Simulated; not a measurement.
## What other settings do to the phonons of InCl3 (model cell, started as ReO3 type)

Which inputs matter for the phonons of InCl3 (model cell, started as ReO3 type), and which break the run?

Calculated with an electronic-structure code; DFT PBEsol, scalar-relativistic, plane waves, PAW.

The structure was built from a prototype and need not be the compound's stable phase.

### 1. The starting structure

The structure is cubic, space group Pm-3m (No. 221). Conventional cell: a = 5.024 Å, b = 5.024 Å, c = 5.024 Å, α = 90.00°, β = 90.00°, γ = 90.00°. In has 6 Cl at 2.51 Å nearest. Nearest to Cl lie 2 In at 2.51 Å. Farther neighbours and most contacts between anions are not listed.

### 2. Modes at Γ

The cell comes from relaxations at this level that are not shown. The zone centre comes first: it holds the modes that light can see, as far as symmetry allows. No field response is asked, since the mesh shows no gap.

input.yaml

```yaml
crystal:
  lattice:
    - [5.0239648185, 0.0, 0.0]
    - [0.0, 5.0239648185, 0.0]
    - [0.0, 0.0, 5.0239648185]
  atoms:
    - { symbol: In, position: [0.0, 0.0, 0.0] }
    - { symbol: Cl, position: [0.5, 0.0, 0.0] }
    - { symbol: Cl, position: [0.0, 0.5, 0.0] }
    - { symbol: Cl, position: [0.0, 0.0, 0.5] }
kpoints:
  mp_grid: { grid: [8, 8, 8] }
hamiltonian:
  xc: pbesol
scf:
  occupations: { method: methfessel_paxton, width: 0.2 }
output:
  eigenvalues: true
phonons:
  method: dfpt
```

The run is started by

```bash
dft run input.yaml --threads 4 --pin off --max-ram 7168MiB --backend cpu --events-out ev --progress --plain --runs-dir out
```

Numbers of over 12 decimals in the logs are rounded to 6 here.

The log of the run:

```text
zone centre: on kpoints.mp_grid the ground state, and the responses unless they are solved on pairs of k-points, stand on 125 of the mesh's 512 k-points, reduced under 8 symmetry operations, with k and −k counted as one. Each operation leaves every solved displacement unchanged or reverses it
Engine: dft, aarch64-unknown-linux-gnu
Pseudopotentials: kind: paw
Pseudopotential: In, paw, valence charge 13, recommended cutoff 420 eV (normal), In.paw
Pseudopotential: Cl, paw, valence charge 7, recommended cutoff 420 eV (normal), Cl.paw
Functional definition: PBEsol
  exchange = pbesol_x
  correlation = pbesol_c
Crystal: 4 atoms, lattice volume = 126.806 Å³
Basis set: ecut = 420 eV, 2517 PW (Γ), exchange–correlation on 72×72×72 points (8 copies of the dense FFT grid, shifted against one another)
Bands: 21, of which v1, the nominal top of the filled ones, is band 17 counted from 1 (16 counted from 0)
Symmetry: 48 space group operations
k-points: 125 of 512 (irreducible under 8 space group operations)
Non-local potential: In, projectors of the file, l = 0: 2, l = 1: 2, l = 2: 2, l = 3: 2
Non-local potential: Cl, projectors of the file, l = 0: 2, l = 1: 2, l = 2: 2
PAW form: soft (Blöchl's): semilocal exchange-correlation on the pseudo side does not see the compensation charge
PAW frozen core: In, regenerated for the run's functional, and the local potential with it (the file was generated under x = pbe(κ = 0.804, μ = 0.219515), c = pbe(β = 0.066725))
PAW frozen core: Cl, regenerated for the run's functional, and the local potential with it (the file was generated under x = pbe(κ = 0.804, μ = 0.219515), c = pbe(β = 0.066725))
PAW one-centre angular grid: In, 590 points (default); XC on 64 Gauss nodes
PAW one-centre angular grid: Cl, 110 points (default); XC on 64 Gauss nodes
Initial density: superposition of atomic densities (neutral atoms: chi_scale 0, normalization atom), corrected by the library's trained network
Initial wavefunctions: pseudopotential atomic-orbital guess
Functional: x = pbesol(κ = 0.804, μ = 0.123457), c = pbesol(β = 0.046)
SCF iter   1: F=—  HF=-8711.372807 eV  |F-HF|=—  |Δ(HF+E_count)|=         —  Δρ=3.69e-3  dr2=2.02e-2  ethr=1.77e-3  ⟨swp⟩=5.5  Hψ=12728  notcnv=0
preconditioner: auto → none  [metal: Δε(μ)=0.124 eV  Ē_g=13.806 eV  σ=0.200 eV  W_gap=0.50  n_scr=26 (ndim 8)  ℏωp=19.2 eV  f_vac=0.248  D(μ)=0.92/eV (n_scr^D=0)  sad-step TF]
SCF iter   2: F=—  HF=-8711.368283 eV  |F-HF|=—  |Δ(HF+E_count)|=   4.52e-3  S|Δr|=    0.00e0  Δρ=1.70e-3  dr2=5.27e-3  ethr=5.94e-5  ⟨swp⟩=2.3  Hψ=5444  notcnv=0
preconditioner: auto → Resta (q_TF=auto, 2.191 Å⁻¹)  ε∞=2.9  [insulator: Δε(μ)=0.141 eV  Ē_g=13.827 eV  σ=0.200 eV  W_gap=0.56  n_scr=26 (ndim 8)  ℏωp=19.2 eV  f_vac=0.246  D(μ)=0.90/eV (n_scr^D=0)  ε∞_Penn≈2.9  vacuum switching on, ρ_ref=1.4e-2 e/Å³]
SCF iter   3: F=—  HF=-8711.367762 eV  |F-HF|=—  |Δ(HF+E_count)|=   5.20e-4  S|Δr|=    0.00e0  Δρ=3.54e-4  dr2=2.75e-4  ethr=1.55e-5  ⟨swp⟩=3.0  Hψ=4836  notcnv=0
SCF iter   4: F=—  HF=-8711.367707 eV  |F-HF|=—  |Δ(HF+E_count)|=   5.50e-5  S|Δr|=    0.00e0  Δρ=1.06e-4  dr2=1.12e-5  ethr=8.09e-7  ⟨swp⟩=3.0  Hψ=4998  notcnv=0
SCF iter   5: F=—  HF=-8711.367711 eV  |F-HF|=—  |Δ(HF+E_count)|=   3.47e-6  S|Δr|=    0.00e0  Δρ=3.15e-5  dr2=9.42e-7  ethr=3.30e-8  ⟨swp⟩=2.8  Hψ=4762  notcnv=0
SCF iter   6: F=—  HF=-8711.367710 eV  |F-HF|=—  |Δ(HF+E_count)|=   1.09e-6  S|Δr|=    0.00e0  Δρ=4.65e-6  dr2=2.04e-8  ethr=2.77e-9  ⟨swp⟩=2.0  Hψ=4322  notcnv=0
SCF iter   7: F=—  HF=-8711.367710 eV  |F-HF|=—  |Δ(HF+E_count)|=   7.24e-9  S|Δr|=    0.00e0  Δρ=1.18e-6  dr2=2.26e-9  ethr=5.99e-11  ⟨swp⟩=2.0  Hψ=4099  notcnv=0
SCF iter   8: F=—  HF=-8711.367710 eV  |F-HF|=—  |Δ(HF+E_count)|=  6.26e-10  S|Δr|=    0.00e0  Δρ=2.28e-7  dr2=5.34e-11  ethr=6.64e-12  ⟨swp⟩=2.1  Hψ=4467  notcnv=0
SCF iter   9: F=-8711.367710 eV  HF=-8711.367710 eV  |F-HF|=3.64e-12  |Δ(HF+E_count)|=  4.18e-11  S|Δr|=    0.00e0  Δρ=4.22e-8  dr2=1.37e-12  ethr=1.00e-12  ⟨swp⟩=6.4  Hψ=13325  notcnv=0
SCF 1 converged in 9 iterations: F = -8711.367710 eV  dr2 = 1.37e-12
  greatest PAW one-centre occupation: 0.986 electrons in one spin orbital (limit 2), on the In atom at site 0 (counted from 0), in its partial waves of l = 2
DFPT response loops at Γ: preconditioner auto → none (partly filled bands, converged f_vac=0.239); β = 0.50; Broyden in place of MSR1
SCF converged after 9 iterations
Stability not checked: this state was not tested for a lower state beside it, because cold or Methfessel-Paxton smearing, or corrected tetrahedra, fill the levels in a way that the test cannot read (fill_not_monotonic; see scf.lower_state_search)
Free energy (F): -8711.367710 eV
Harris-Foulkes:  -8711.367710 eV  (|F-HF|=3.64e-12)
Internal energy: -8711.375683 eV  (E = F + TS)
E sigma→0 (E₀):  -8711.369703 eV
Entropy (-TS):   0.007974 eV (1.993 meV/atom)
Fermi energy:    0.686978 eV
Step filling:    the computed levels leave a gap of 0.0000 eV = 0.0 smearing widths at the electron count; against every level under it full and every level over it empty, smearing changes F+E_penalty+E_count by +3.875 meV and its σ→0 estimate by +1.881 meV
--- Per-component energies (eV) ---
  E_band       = -227.506848
  E_kinetic    = 725.536081
  E_local      = -2846.559486  (includes V_loc(G=0)·N_el)
  E_nonlocal   = 458.401468
  E_hartree    = 1098.452530
  E_xc         = -527.957611
  E_vxc        = -459.781096  (∫ρ·V_xc dr)
  E_paw        = -6014.328498  (= ΣΔE_a)
  E_vpaw       = -302.009228  (= ΣTr[D̂ρ^β])
  E_aug_tail   = 0.000310  (compensation charges beyond the density's cutoff)
  E_ewald      = -1605.391678
  E_core_change = 0.471199  (= ΣΔE_core)
  E_smearing   = 0.007974  (= −TS)
  E_closure    = 0.000000  (closes the sum)
  Σ components = -8711.367710   (vs F -8711.367710, Δ=0.00e0)
--- Band table (eV; the first three rows and the last of 125) ---
  k-point 0: bands = [... 13 lower, -0.0864, -0.0602, -0.0602, -0.0602, 0.1188, 7.2036, 9.5666, 9.5666]
  k-point 1: bands = [... 13 lower, -0.1157, -0.1064, -0.0674, -0.0674, 0.7718, 7.3598, 9.6081, 9.6327]
  k-point 2: bands = [... 13 lower, -0.2067, -0.1538, -0.0662, -0.0662, 1.8026, 7.7933, 9.7171, 9.8229]
  k-point 124: bands = [... 13 lower, -0.3530, 0.6236, 0.6236, 0.6236, 5.8746, 5.8746, 5.8746, 7.5660]
--- Phonons (Γ-DFPT): 3 representative perturbations + reference, on 125 of 512 k-points (Σ response iterations 10) ---
  k mesh reduced under 8 symmetry operations, with k and −k counted as one. Each operation leaves every solved displacement unchanged or reverses it
  ASR residual: 2.059e-5 → 0.000e0 eV/Å²; symmetrization residual: 6.234e-6 eV/Å²
  ASR residual per site (eV/Å²): 1.12e-5 2.06e-5 2.06e-5 2.06e-5
  Γ frequencies (cm⁻¹): -55.44 -55.44 -55.44 -37.38 -37.38 -37.38 0.00 0.00 0.00 261.87 261.87 261.87
  non-analytic LO–TO correction: not included (Born effective charges unavailable; polar crystals: no LO–TO splitting at Γ)
```

It took 26 s on 4 threads of Arm Neoverse V2, shared host; peak memory 1.3 GiB; 97 s of CPU time.

The column dr2 measures how far the density is from self-consistency, as an energy; F and HF (Harris–Foulkes) agree once it is small.

Numbers from this step:

| Item | Value |
| --- | --- |
| volume per atom | 31.70 Å³ |
| gap on the k-mesh | 0 eV |
| sum-rule residual before enforcement | 2.06e-5 eV/Å² |
| point group | m-3m |
| highest optical mode at the zone centre (no LO-TO term) | 261.9 cm⁻¹ |
| lowest optical zone-centre mode | -55.44 cm⁻¹ |

Patterns of degenerate modes are one choice out of their space. The modes at Γ (shares of kinetic energy by element, %) (negative means imaginary):

```
mode  frequency (cm⁻¹)  symmetry  In %  Cl %
   1             -55.4       T1u    34    66
   2             -55.4       T1u    34    66
   3             -55.4       T1u    34    66
   4             -37.4       T2u     0   100
   5             -37.4       T2u     0   100
   6             -37.4       T2u     0   100
   7               0.0  acoustic    52    48
   8               0.0  acoustic    52    48
   9               0.0  acoustic    52    48
  10             261.9       T1u    14    86
  11             261.9       T1u    14    86
  12             261.9       T1u    14    86
```

Displacements in mode 3 (-55.4 cm⁻¹), the largest set to 1:
```
In1  0.00  0.09  0.57
Cl2  0.00 -0.15 -1.00
Cl3  0.00  0.02 -1.00
Cl4  0.00 -0.15  0.15
```

Displacements in mode 10 (261.9 cm⁻¹), the largest set to 1:
```
In1 -0.23  0.00  0.00
Cl2  1.00  0.00  0.00
Cl3 -0.13  0.00  0.00
Cl4 -0.13  0.00  0.00
```

Before it was imposed, the acoustic sum rule was missed by 2.1e-5 eV/Å². Small misses are needed for a sound result but don't prove that mesh and cutoff are converged. The lowest optical mode is imaginary, 55.4i cm⁻¹, so the energy falls along it.

### 3. The dispersion

Stability and thermal properties need the whole zone. Linear response on a 2×2×2 q mesh gives force constants as far as a supercell of that size would.

Changes to input.yaml since step 2:

```diff
@@ -20 +20,8 @@
   method: dfpt
+  qmesh: [2, 2, 2]
+  temperatures: { t_max: 1000, t_step: 50 }
+  qpath:
+    path:
+      - [[0.0, 0.0, 0.0], [0.0, 0.5, 0.0], [0.5, 0.5, 0.0], [0.0, 0.0, 0.0], [0.5, 0.5, 0.5], [0.0, 0.5, 0.0]]
+      - [[0.5, 0.5, 0.5], [0.5, 0.5, 0.0]]
+    npoints: 10
```

The log of the run:

```text
[...]
Crystal: 4 atoms, lattice volume = 126.806 Å³
Basis set: ecut = 420 eV, 2517 PW (Γ), exchange–correlation on 72×72×72 points (8 copies of the dense FFT grid, shifted against one another)
Bands: 21, of which v1, the nominal top of the filled ones, is band 17 counted from 1 (16 counted from 0)
Symmetry: 48 space group operations
k-points: 35 of 512
[...]
SCF iter   1: F=—  HF=-8711.372862 eV  |F-HF|=—  |Δ(HF+E_count)|=         —  Δρ=3.68e-3  dr2=2.02e-2  ethr=1.77e-3  ⟨swp⟩=5.7  Hψ=3622  notcnv=0
[...]
SCF iter   9: F=-8711.367710 eV  HF=-8711.367710 eV  |F-HF|=0.00e0  |Δ(HF+E_count)|=  9.09e-12  S|Δr|=    0.00e0  Δρ=3.57e-8  dr2=9.28e-13  ethr=1.00e-12  ⟨swp⟩=6.3  Hψ=3595  notcnv=0
SCF 1 converged in 9 iterations: F = -8711.367710 eV  dr2 = 9.28e-13
[...]
iter 1 solved again at ethr=1.76e-7 eV; its pass at ethr=3.10e-3 eV (dr2=5.99e-5 eV) is discarded
SCF iter   1: F=—  HF=-8711.367711 eV  |F-HF|=—  |Δ(HF+E_count)|=         —  Δρ=3.29e-7  dr2=7.30e-11  ethr=1.76e-7  ⟨swp⟩=3.3  Hψ=5837  notcnv=0
eigensolver tolerance schedule: the retry pair's looser diagonalisation over-reported the residual by 819900.08 of it (diagonalisation noise at an unbounded share of the residual, at the tolerance the schedule requests for it); recorded, not acted on — ethr = c·dr2/N_el stays at c = 1.0e-1
[...]
SCF iter   2: F=—  HF=-8711.367710 eV  |F-HF|=—  |Δ(HF+E_count)|=   1.58e-6  S|Δr|=    0.00e0  Δρ=1.72e-7  dr2=3.03e-11  ethr=1.00e-12  ⟨swp⟩=4.0  Hψ=2160  notcnv=0
SCF iter   3: F=-8711.367710 eV  HF=-8711.367710 eV  |F-HF|=3.64e-12  |Δ(HF+E_count)|=  7.28e-12  S|Δr|=    0.00e0  Δρ=1.11e-7  dr2=9.75e-12  ethr=1.00e-12  ⟨swp⟩=3.6  Hψ=2333  notcnv=0
SCF 2 converged in 3 iterations: F = -8711.367710 eV  dr2 = 9.75e-12
phonons: the bands overlap, so this run is a metal and interpolates without the dipole-dipole term. If the crystal is really an insulator or semiconductor, its LO-TO splitting is missing
NSCF: frozen V_eff on 35 k-points
[...]
DFPT response loops at q = (0, 0, 0) (fractional): preconditioner auto → none (partly filled bands, converged f_vac=0.239); β = 0.50; Broyden in place of MSR1
[...]
SCF converged after 9 iterations
[...]
Free energy (F): -8711.367710 eV
[...]
Internal energy: -8711.375683 eV  (E = F + TS)
E sigma→0 (E₀):  -8711.369703 eV
Entropy (-TS):   0.007974 eV (1.993 meV/atom)
Fermi energy:    0.686978 eV
[...]
--- Band table (eV; the first three rows and the last of 35) ---
  k-point 0: bands = [... 13 lower, -0.0864, -0.0602, -0.0602, -0.0602, 0.1188, 7.2036, 9.5666, 9.5666]
  k-point 1: bands = [... 13 lower, -0.1157, -0.1064, -0.0674, -0.0674, 0.7718, 7.3598, 9.6081, 9.6327]
  k-point 2: bands = [... 13 lower, -0.2067, -0.1538, -0.0662, -0.0662, 1.8026, 7.7933, 9.7171, 9.8229]
  k-point 34: bands = [... 13 lower, -0.3530, 0.6236, 0.6236, 0.6236, 5.8746, 5.8746, 5.8746, 7.5660]
--- Phonons (Γ-DFPT): 3 representative perturbations + reference (Σ response iterations 10) ---
  ASR residual: 1.754e-5 → 0.000e0 eV/Å²; symmetrization residual: 6.019e-6 eV/Å²
  ASR residual per site (eV/Å²): 1.75e-5 1.11e-5 1.11e-5 1.11e-5
[...]
--- Phonons (arbitrary-q DFPT): 4 irreducible q on the 2×2×2 mesh ---
  q = [0.0000, 0.0000, 0.0000] (star 1, of the zone-centre solve; hermiticity 1.62e-6, symmetrization 4.29e-12): -55.44 -55.44 -55.44 -37.38 -37.38 -37.38 0.00 0.00 0.00 261.87 261.87 261.87
  q = [0.0000, 0.0000, -0.5000] (star 3, 7 solved perturbations in 775 linear systems a pass and spin channel, the states on 125 of 512 k-point pairs; hermiticity 7.51e-7, symmetrization 1.54e-12): -47.17 -47.17 -38.30 -23.22 -23.22 36.12 36.12 36.31 164.23 266.39 266.39 279.47
[...]
sum rule: each row above includes the acoustic sum rule's correction from the zone centre's row sums; it moved no ω² by more than (0.29 cm⁻¹)²
  mesh force constants: q→R imaginary residual 2.70e-47; ASR residual 1.754e-5 → 0.000e0 eV/Å²; symmetrization residual 6.217e-15 eV/Å²
  interpolated dispersion: 62 rows × 12 modes
  density of states and harmonic sums: on the 12×12×12 q-mesh, interpolated from the force constants of a 2×2×2 supercell (no non-analytic term)
  largest difference from the sums on the solved wave vectors: F 3.40e-1 eV, S 4.69e-4 and C_V 1.29e-4 eV/K
  zero-point energy: 0.073813 eV/cell   skipped modes (ω ≤ 0): 335, of them read as no rigid motion or as one in doubt: 332 (3.748e0 modes/cell left out, lowest -89.66 cm⁻¹)   left out of the sums: 3.12e-1 of the cell's modes: C_V's classical limit lies that fraction below 3 k_B per atom; for a crystal, a wire or a layer, F and S can be off by more, and a phonons.interpolated_qmesh denser along its periods is the remedy for the sampling
```

Wall time 1.9 min (4 threads); peak memory 1.1 GiB.

Numbers from this step:

| Quantity | Value |
| --- | --- |
| sum-rule residual before enforcement | 1.75e-5 eV/Å² |
| lowest frequency on the path | -89.66 cm⁻¹ |
| highest frequency on the path or at a solved wavevector | 337.4 cm⁻¹ |
| lowest mode on the q mesh (acoustic modes at Γ apart) | -89.66 cm⁻¹ |

Frequencies (cm⁻¹) solved at each irreducible wavevector; negative means imaginary. Frequencies by wavevector, by row:

```
q in reciprocal lattice units  star  mode 1  mode 2  mode 3  mode 4  mode 10  mode 11  mode 12
                        0 0 0     1   -55.4   -55.4   -55.4   -37.4    261.9    261.9    261.9
                     0 0 -0.5     3   -47.2   -47.2   -38.3   -23.2    266.4    266.4    279.5
                  0 -0.5 -0.5     3   -89.7   -23.1   -23.1   -18.2    165.1      272    318.9
               -0.5 -0.5 -0.5     1   -89.2   -89.2   -89.2      77    169.6    169.6    337.4
```

Symmetry leaves 4 wavevectors to solve. The lowest mode among them, the acoustic zeros apart, lies at q = (0, -0.5, -0.5) and is imaginary, 89.7i cm⁻¹, so the energy falls along it.

### 4. Test: SCF threshold 1e-05 eV

The change under test: SCF threshold 1e-05 eV. Left out, the threshold of a response run is 1e-10 eV or tighter, since second derivatives need a tighter ground state than energies do; the typed value is looser. Against the base run the input also has a cap on SCF iterations.

Changes to input.yaml since step 3:

```diff
@@ -16,2 +16,4 @@
   occupations: { method: methfessel_paxton, width: 0.2 }
+  max_iter: 100
+  convergence: { dr2_threshold: 1.0e-05 }
 output:
```

The log of the run:

```text
[...]
Crystal: 4 atoms, lattice volume = 126.806 Å³
Basis set: ecut = 420 eV, 2517 PW (Γ), exchange–correlation on 72×72×72 points (8 copies of the dense FFT grid, shifted against one another)
Bands: 21, of which v1, the nominal top of the filled ones, is band 17 counted from 1 (16 counted from 0)
Symmetry: 48 space group operations
k-points: 35 of 512
[...]
SCF iter   1: F=—  HF=-8711.372862 eV  |F-HF|=—  |Δ(HF+E_count)|=         —  Δρ=3.68e-3  dr2=2.02e-2  ethr=1.77e-3  ⟨swp⟩=5.7  Hψ=3622  notcnv=0
[...]
SCF iter   5: F=-8711.367710 eV  HF=-8711.367708 eV  |F-HF|=1.06e-6  |Δ(HF+E_count)|=   1.16e-6  S|Δr|=    0.00e0  Δρ=3.05e-5  dr2=9.02e-7  ethr=2.94e-8  ⟨swp⟩=12.3  Hψ=7041  notcnv=0
SCF 1 converged in 5 iterations: F = -8711.367710 eV  dr2 = 9.02e-7
  Residual-converged pass: ⟨swp⟩=1.1  Hψ=877  notcnv=0  max |occ|·‖R‖ = 7.1e-9 eV (tolerance 1.0e-8 eV)  dr2=9.02e-7  dr2_onsite=3.11e-8  max |Δocc| = 4.3e-12
[...]
SCF iter   2: F=-8711.367710 eV  HF=-8711.367709 eV  |F-HF|=4.30e-7  |Δ(HF+E_count)|=   7.02e-7  S|Δr|=    0.00e0  Δρ=1.73e-5  dr2=3.52e-7  ethr=2.66e-9  ⟨swp⟩=5.3  Hψ=2399  notcnv=0
SCF 2 converged in 2 iterations: F = -8711.367710 eV  dr2 = 3.52e-7
[...]
SCF converged after 5 iterations
[...]
Free energy (F): -8711.367710 eV
[...]
Internal energy: -8711.375683 eV  (E = F + TS)
E sigma→0 (E₀):  -8711.369703 eV
Entropy (-TS):   0.007973 eV (1.993 meV/atom)
Fermi energy:    0.687481 eV
[...]
--- Band table (eV; the first three rows and the last of 35) ---
  k-point 0: bands = [... 13 lower, -0.0859, -0.0597, -0.0597, -0.0597, 0.1193, 7.2049, 9.5671, 9.5671]
  k-point 1: bands = [... 13 lower, -0.1152, -0.1059, -0.0669, -0.0669, 0.7723, 7.3612, 9.6085, 9.6332]
  k-point 2: bands = [... 13 lower, -0.2063, -0.1533, -0.0657, -0.0657, 1.8031, 7.7946, 9.7175, 9.8233]
  k-point 34: bands = [... 13 lower, -0.3527, 0.6241, 0.6241, 0.6241, 5.8750, 5.8750, 5.8750, 7.5665]
[...]
ASR residual: 2.690e-2 → 0.000e0 eV/Å²; symmetrization residual: 2.800e-7 eV/Å²
  ASR residual per site (eV/Å²): 7.53e-3 2.69e-2 2.69e-2 2.69e-2
[...]
--- Phonons (arbitrary-q DFPT): 4 irreducible q on the 2×2×2 mesh ---
[...]
interpolated dispersion: 62 rows × 12 modes
[...]
```

Wall time 2.3 min (4 threads); peak memory 1.1 GiB.

Numbers from this step:

```
sum-rule residual before enforcement : 0.02690 eV/Å²
lowest optical zone-centre mode      : -55.46 cm⁻¹
```

Frequencies (cm⁻¹) solved at each irreducible wavevector; negative means imaginary. Frequencies by wavevector, by row:

```
q in reciprocal lattice units  star  mode 1  mode 2  mode 3  mode 4  mode 10  mode 11  mode 12
                        0 0 0     1   -55.5   -55.5   -55.5   -37.4    261.9    261.9    261.9
                     0 0 -0.5     3   -47.2   -47.2   -38.3   -23.2    266.4    266.4    279.5
                  0 -0.5 -0.5     3   -89.7   -23.1   -23.1   -18.2    165.1      272    318.9
               -0.5 -0.5 -0.5     1   -89.2   -89.2   -89.2      77    169.6    169.6    337.4
```

Patterns of degenerate modes are one choice out of their space. Modes at Γ, with each element's share of the kinetic energy (negative means imaginary):

```
mode  frequency (cm⁻¹)  symmetry  In %  Cl %
   1             -55.5       T1u    34    66
   2             -55.5       T1u    34    66
   3             -55.5       T1u    34    66
   4             -37.4       T2u     0   100
   5             -37.4       T2u     0   100
   6             -37.4       T2u     0   100
   7               0.0  acoustic    52    48
   8               0.0  acoustic    52    48
   9               0.0  acoustic    52    48
  10             261.9       T1u    14    86
  11             261.9       T1u    14    86
  12             261.9       T1u    14    86
```

With SCF threshold 1e-05 eV the modes on the same q mesh, paired by rank, move by less than 0.1 cm⁻¹.

(Continued in part 2 of 2.)

[Logs are printed without paths, hosts, clocks, repeated set-up lines and the standing remarks that a program may print on its own settings, such as how far it seeks lower states.]

[Hosts, paths, dates, database ids (printed as entryN), source tags and the programs' standing remarks are cut or masked in the printed files.]
